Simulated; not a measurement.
# A ladder of settings on aqueous NH4+ and F-, 4.6 mol of salt per kg of water at 300 K (84 atoms), part 2 of 2

Aim: see how far forces, energy, pressure and gap of aqueous NH4+ and F-, 4.6 mol of salt per kg of water at 300 K (84 atoms) move when the settings change, and what each change costs. A setting counts as converged where the r.m.s. difference of forces stays under 1 % of the r.m.s. force.

Kohn-Sham DFT, PBE+D3(BJ), PAW (set soft_2), plane waves.

The cell: 2 N, 56 H, 24 O and 2 F. The network of contacts between molecules at the start is that of the classical potential that made the cell. The concentration wasn't checked against solubility and may exceed it. The density was typed from a rule of thumb and may lie off the real one at this temperature. Sampling is at Γ alone, for a cell whose shortest periodic width is 9 Å.

So far. Step 10 (Cutoff 200 eV): Forces differ from the reference by 552 meV/Å r.m.s., 92 % of their size, far over a tolerance of 1 %; the energy by +2369 meV/atom, the pressure by -2.4 GPa and the gap by -0.38 eV. The setting is coarser than the default on purpose. Step 11 (With basis.ecutrho_ratio = 12): Forces differ from the reference by 0.004 meV/Å r.m.s., 7.0e-4 % of their size, well within a tolerance of 1 %.

### 13. The reference in detail

The comparisons rest on this run, so its electronic structure is set out here.

Length of the force by element:

| element | coordination | atoms | mean length of the force (eV/Å) | spread | least | most |
| --- | --- | --- | --- | --- | --- | --- |
| F | all | 2 | 0.574 | 0.145 | 0.428 | 0.719 |
| H | all | 56 | 0.963 | 0.364 | 0.190 | 2.01 |
| N | all | 2 | 2.77 | 0.182 | 2.59 | 2.95 |
| O | all | 24 | 0.702 | 0.343 | 0.0527 | 1.40 |

Intrinsic-atomic-orbital charges by element:

| element | coordination | atoms | mean charge (e) | spread | least | most |
| --- | --- | --- | --- | --- | --- | --- |
| F | all | 2 | -0.585 | 0.0263 | -0.611 | -0.559 |
| H | all | 56 | 0.372 | 0.0186 | 0.316 | 0.397 |
| N | all | 2 | -0.619 | 1.0e-4 | -0.619 | -0.619 |
| O | all | 24 | -0.767 | 0.0295 | -0.839 | -0.719 |

States in the cell by windows of 1 eV, zero at the Fermi level; the larger projections on atomic orbitals stand beside the total:

| from (eV) | to (eV) | total | O p | H s | F p | N p |
| --- | --- | --- | --- | --- | --- | --- |
| -10 | -9 | 34.4 | 20.6 | 10.1 | 0.5 | 2.5 |
| -9 | -8 | 21.9 | 10.4 | 6.3 | 0.3 | 4.6 |
| -8 | -7 | 1.6 | 0.9 | 0.5 | 0.0 | 0.2 |
| -7 | -6 | 14.6 | 9.8 | 1.5 | 1.5 | 0.1 |
| -6 | -5 | 20.3 | 14.6 | 1.3 | 2.0 | 0.4 |
| -5 | -4 | 24.5 | 16.4 | 0.6 | 5.8 | 0.3 |
| -4 | -3 | 36.6 | 34.5 | 0.2 | 1.0 | 0.3 |
| -3 | -2 | 10.1 | 9.8 | 0.0 | 0.0 | 0.1 |
| -2 | -1 | 2.0 | 2.0 | 0.0 | 0.0 | 0.0 |
| -1 | 1 | 0.0 | 0.0 | 0.0 | 0.0 | 0.0 |
| 1 | 2 | 2.0 | 0.1 | 1.3 | 0.0 | 0.0 |
| 2 | 3 | 0.0 | 0.0 | 0.0 | 0.0 | 0.0 |
| 3 | 4 | 6.8 | 0.7 | 3.8 | 0.0 | 0.0 |
| 4 | 5 | 7.0 | 0.6 | 3.8 | 0.0 | 0.0 |

Between -25 and -10 eV lie 58 more states.

The levels nearest the highest filled one (over half full), pooled over k-points and spins:

| level less the highest filled one (eV) | occupation |
| --- | --- |
| -1.19 | 2 |
| -1.11 | 2 |
| -1.06 | 2 |
| -0.891 | 2 |
| -0.755 | 2 |
| 0 | 2 |
| 3.58 | 0 |
| 5.28 | 0 |
| 5.61 | 0 |
| 5.72 | 0 |
| 5.77 | 0 |
| 6.18 | 0 |

Valence density in the ab plane at fractional z = 0.475, with atoms of N and H and O and F within 0.2 Å of it. It is the smooth field of the valence electrons, not physical close to the nuclei.

Ten steps, logarithmic in the rise over the least value, from '_' (0.00 × 1e0 e/Å³) to '@' (8.81 × 1e0 e/Å³), each cell a mean:
```
@@@@##==::::::--====::..________::==##%%%%****==--**
****++::....::------::..____....::==##@@@@##++--::==
::--::..____..::::::......::----::--++####++--::..::
......__________........::==++++--::--====--..____..
....________________..::++####**==::........______..
......______________..--**%%@@##==::......________..
....________________..--**%%@@##==::----::....____..
....__________________::==****++----++**++==--::....
________________________..::--::..--++####**++--::..
________________________________..::++##%%##**==::__
__________________________________::==**####++--..__
__________________________________..--++++++--..____
________________....________________::----::..______
______________........________________......________
..............::::::....________________......______
--======--::::----::....________________..::::......
==++****++--::--::::..________________..::--::....::
--++**##**--::....__________......____..::::::......
..--++++==::..__________..::::::::..__..........____
..::--==--..__________..::--==--::..________________
....::::::____________..==++====--..________________
------::..____________..--==----::....____________::
**##++--..____............::......::::::::......::==
@@@@%%==::....::----::..________..==++++++==--::--**
```
Columns run along a (9.2 Å), rows up along b (9.2 Å). Atoms in or near the plane, at fractional coordinates: N at (0.79, 0.59), H at (0.72, 0.67), O at (0.53, 0.74), H at (0.57, 0.84), O at (0.76, 0.93), H at (0.86, 0.96), F at (0.04, 0.99).

Electrostatic potential energy in the ab plane at fractional z = 0.475, with atoms of N and H and O and F within 0.2 Å of it. With pseudopotentials it is smooth inside the atoms' cores, unlike the true potential.

Ten even steps from '0' (-40 eV) to '9' (6 eV), each cell a mean:
```
00389889999999998620020386
65899889999999888830022588
99999999999998658862268899
99999999999998206999999999
99999999999973138999999999
99999999999940028999999999
99999999999940038867899999
99999999999985589711678999
99999999999999999841016899
99999999999999999971003899
99999999999999999973005899
99999999999999999987568999
99999999999999999988899999
99999999999999999999999999
88999998999999999999999999
66889987899999999999999998
34547986899999999999999998
77435988899999999999999998
98768999999999999999999999
99878999999888899999999999
99878999999843789999999999
99989999999844889999999999
54799999999988899888999998
00289999999999998656787885
```
Columns run along a (9.2 Å; values clipped at the 3rd and 97th percentile), rows up along b (9.2 Å). Atoms in or near the plane, at fractional coordinates: N at (0.79, 0.59), H at (0.72, 0.67), O at (0.53, 0.74), H at (0.57, 0.84), O at (0.76, 0.93), H at (0.86, 0.96), F at (0.04, 0.99).

Mean intrinsic-atomic-orbital charges: F -0.58, H +0.37, N -0.62, O -0.77 e. The largest share in the top eV of filled states is O p (98 % of the projected weight), and in the lowest eV of empty states H s (70 % of the projected weight).

### 14. Distances and neighbours

These statistics describe the geometry on which the runs were made.

Density 1.08 g/cm³, 9.287 Å³ an atom.

Pair distribution functions g(r), in bins of 0.2 Å:

| r (Å) | total | H-H | H-O | H-F | H-N | O-O | O-F |
| --- | --- | --- | --- | --- | --- | --- | --- |
| 0.90 | 2.40 | 0.00 | 5.85 | 0.00 | 5.85 | 0.00 | 0.00 |
| 1.10 | 2.48 | 0.00 | 5.25 | 0.00 | 14.85 | 0.00 | 0.00 |
| 1.30 | 0.00 | 0.00 | 0.00 | 0.00 | 0.00 | 0.00 | 0.00 |
| 1.50 | 0.11 | 0.16 | 0.00 | 1.11 | 0.00 | 0.00 | 0.00 |
| 1.70 | 1.71 | 2.55 | 0.93 | 6.82 | 0.00 | 0.00 | 0.00 |
| 1.90 | 0.70 | 0.39 | 1.19 | 2.50 | 0.00 | 0.00 | 0.00 |
| 2.10 | 0.56 | 0.89 | 0.42 | 0.00 | 0.00 | 0.00 | 0.00 |
| 2.30 | 0.63 | 1.16 | 0.26 | 0.52 | 0.00 | 0.00 | 0.00 |
| 2.50 | 0.70 | 1.07 | 0.52 | 0.00 | 0.43 | 0.00 | 1.01 |
| 2.70 | 0.81 | 0.73 | 0.41 | 0.36 | 0.00 | 2.04 | 7.14 |
| 2.90 | 0.98 | 0.80 | 0.78 | 1.32 | 0.35 | 2.35 | 0.81 |
| 3.10 | 0.98 | 0.76 | 1.18 | 1.98 | 1.13 | 0.93 | 0.00 |
| 3.30 | 1.23 | 0.91 | 1.76 | 0.52 | 2.55 | 0.60 | 0.60 |
| 3.50 | 1.25 | 1.14 | 1.38 | 0.92 | 1.57 | 1.49 | 1.04 |
| 3.70 | 1.02 | 1.15 | 0.96 | 0.80 | 1.23 | 0.87 | 0.00 |
| 3.90 | 1.02 | 1.12 | 1.01 | 0.75 | 1.11 | 0.72 | 0.89 |
| 4.10 | 1.18 | 1.27 | 1.16 | 0.99 | 1.00 | 1.41 | 0.39 |
| 4.30 | 0.95 | 0.98 | 0.90 | 1.20 | 0.45 | 0.82 | 1.05 |
| 4.50 | 0.88 | 0.86 | 0.91 | 0.95 | 0.42 | 0.95 | 1.58 |

Bonds by pair of elements; cutoffs follow the first minimum of g(r), held within bounds set by covalent radii, and pairs that aren't listed don't count as bonded:

| pair A-B | cutoff (Å) | bonds | mean length (Å) | spread (Å) | shortest (Å) | B about A | A about B |
| --- | --- | --- | --- | --- | --- | --- | --- |
| H-O | 1.21 | 48 | 1 | 0 | 1 | 0.857 | 2 |
| H-N | 1.27 | 8 | 1.04 | 0.026 | 0.995 | 0.143 | 4 |

How many atoms have how many bonded neighbours:

| element | mean | 0 | 1 | 2 | 4 |
| --- | --- | --- | --- | --- | --- |
| F | 0 | 2 | 0 | 0 | 0 |
| H | 1 | 0 | 56 | 0 | 0 |
| N | 4 | 0 | 0 | 0 | 2 |
| O | 2 | 0 | 0 | 24 | 0 |

Bond angles, per cent of each kind in bins of 5°:

| angle (°) | H-O-H | H-N-H |
| --- | --- | --- |
| 95–100 | 0.0 | 8.3 |
| 100–105 | 0.0 | 16.7 |
| 105–110 | 100.0 | 25.0 |
| 110–115 | 0.0 | 41.7 |
| 115–120 | 0.0 | 8.3 |

Bond angles (no mean is given where the spread exceeds 20°):

| angle | count | mean (°) | spread (°) |
| --- | --- | --- | --- |
| H-O-H | 24 | 110 | 0 |
| H-N-H | 12 | 109 | 4.7 |

Hydrogen bonds between water molecules (O–O under 3.5 Å, H–O···O angle under 30°):

| hydrogen bonds to other water | molecules |
| --- | --- |
| 0 | 0 |
| 1 | 4 |
| 2 | 5 |
| 3 | 10 |
| 4 | 5 |

First shells of the ions:

| ion | count | shell | mean number |
| --- | --- | --- | --- |
| F | 2 | H within 2.3 A | 5.5 |

With the cutoffs above, all H atoms have 1, all N atoms have 4 and all O atoms have 2 bonded neighbours. The 24 water molecules hold 2.67 hydrogen bonds each to other water on average, with a mean O–O distance of 2.87 Å. Ion shells in this frame: F 5.5 (H within 2.3 Å).

Local excerpt of 18 atoms (numbers count through the whole input) about H16, picked at random; x, y, z are measured from there.

| atom | x | y | z | distance (Å) | bonds | intrinsic-atomic-orbital charge (e) | Fx | Fy | Fz (eV/Å) |
| --- | --- | --- | --- | --- | --- | --- | --- | --- | --- |
| H16 | 0.00 | 0.00 | 0.00 | 0.00 | 1 | 0.37 | 0.91 | -0.24 | -0.95 |
| O14 | -0.19 | -0.31 | -0.93 | 1.00 | 2 | -0.79 | -0.37 | -0.40 | -0.45 |
| F84 | 0.81 | 0.60 | 1.22 | 1.58 | 0 | -0.61 | 0.04 | 0.24 | 0.68 |
| H15 | 0.54 | 0.01 | -1.54 | 1.63 | 1 | 0.37 | -0.16 | 0.15 | 0.54 |
| H3 | -0.94 | 0.81 | 1.11 | 1.66 | 1 | 0.32 | -0.52 | 1.09 | 0.50 |
| H63 | -1.93 | 0.08 | -1.42 | 2.40 | 1 | 0.37 | -0.48 | 0.52 | -0.32 |
| H2 | -2.34 | 0.11 | 0.88 | 2.50 | 1 | 0.34 | -0.79 | -0.32 | 0.51 |
| H48 | 1.57 | -0.97 | 1.73 | 2.53 | 1 | 0.38 | 0.30 | -0.63 | -0.58 |
| N1 | -1.97 | 0.98 | 1.27 | 2.54 | 4 | -0.62 | 1.62 | -2.21 | 1.10 |
| H76 | 0.02 | -2.22 | -1.77 | 2.84 | 1 | 0.39 | -0.54 | -0.85 | 0.29 |
| H66 | 1.27 | 2.26 | 1.22 | 2.87 | 1 | 0.38 | 0.48 | -0.01 | 0.05 |
| H4 | -2.37 | 1.69 | 0.71 | 3.00 | 1 | 0.34 | -0.31 | 1.78 | -0.88 |
| H45 | 0.65 | 0.40 | 3.01 | 3.10 | 1 | 0.38 | -0.34 | -0.59 | 0.46 |
| H49 | 2.27 | -2.07 | 0.75 | 3.17 | 1 | 0.38 | 0.07 | 0.36 | 0.44 |
| O62 | -2.88 | 0.39 | -1.45 | 3.25 | 2 | -0.80 | -0.01 | -0.16 | 0.32 |
| O47 | 2.08 | -1.83 | 1.70 | 3.25 | 2 | -0.75 | -0.13 | 0.15 | -0.03 |
| O35 | 1.84 | 0.25 | -2.72 | 3.29 | 2 | -0.72 | -0.38 | 0.33 | -0.18 |
| H5 | -2.15 | 1.05 | 2.31 | 3.33 | 1 | 0.34 | -0.26 | 0.19 | -0.68 |

The column of bonds counts only the pairs H-O within 1.21 Å, H-N within 1.27 Å; other neighbours, such as metal atoms beside each other in a compound, aren't counted, and periodic images can show an atom twice.

### 15. Outcome

```json
{"free energy per atom": "-201.2949 eV/atom", "pressure": "-1.651 GPa", "r.m.s. force component": "0.598 eV/Å", "gap (highest filled to lowest empty level)": "3.581 eV", "wall time of the 9 DFT runs": "2.2 min"}
```

**Reading.** Tightening the reference moves its forces by 0.0018 % with the preset high at the same cutoff, within the tolerance. No finished run tests a higher cutoff or a denser k-mesh on its own, so convergence there is open. Of the other numerical variants, basis.ecutrho_ratio = 12 (7.0e-4 %) stays within 1 % of the reference; cutoff 200 eV (92 %) lies over 1 %. Among the changes of functional, dispersion, potentials or spin set against this reference, functional HSE06+D3(BJ) moves the forces most, by 337 meV/Å r.m.s. (56 %). The gap changes by +1.85 eV with HSE06 (besides, the parameters of the dispersion term change with the functional).

Between filled and empty levels lie 3.58 eV (at Γ alone); a semilocal functional tends to put such gaps too low. In a disordered cell it changes from sample to sample and from frame to frame. With the cutoffs above, all H atoms have 1, all N atoms have 4 and all O atoms have 2 bonded neighbours. The 24 water molecules hold 2.67 hydrogen bonds each to other water on average, with a mean O–O distance of 2.87 Å.

What to keep in mind: The force components of 0.60 eV/Å r.m.s. reflect the temperature of the frame as well as the gap between the generating potential and DFT, above all in bond lengths inside molecules. The pressure of -1.7 GPa is that of one thermal frame, in which the classical model's bond lengths enter as well as the volume, without the kinetic term and with the strain of bonds inside molecules.

Measured cost of this study's runs, whether or not they are used above (H28NO12F, 84 atoms, k-mesh 1×1×1), all on 4 threads of Arm Neoverse V2, shared host:

| run | level | cutoff | runs | wall time |
| --- | --- | --- | --- | --- |
| SCF and DOS | PBE+D3(BJ) | 420 eV | 3 | 5.9 to 7.7 s each |
| SCF and DOS | PBE | 420 eV | 1 | 5 s |
| SCF and DOS | HSE06+D3(BJ) | 420 eV | 1 | 56 s |
| SCF and DOS | r2SCAN+D3(BJ) | 500 eV | 1 | 19 s |
| SCF and DOS | RPBE+D3(BJ) | 420 eV | 1 | 5.1 s |
| SCF and DOS | PBE+D3(BJ) | 1320 eV | 1 | 26 s |
| SCF and DOS (altered settings) | PBE+D3(BJ) | 200 eV | 1 | 2.8 s |

[Logs are printed without paths, hosts, clocks, repeated set-up lines and the standing remarks that a program may print on its own settings, such as how far it seeks lower states.]

[Hosts, paths, dates, database ids (printed as entryN), source tags and the programs' standing remarks are cut or masked in the printed files.]
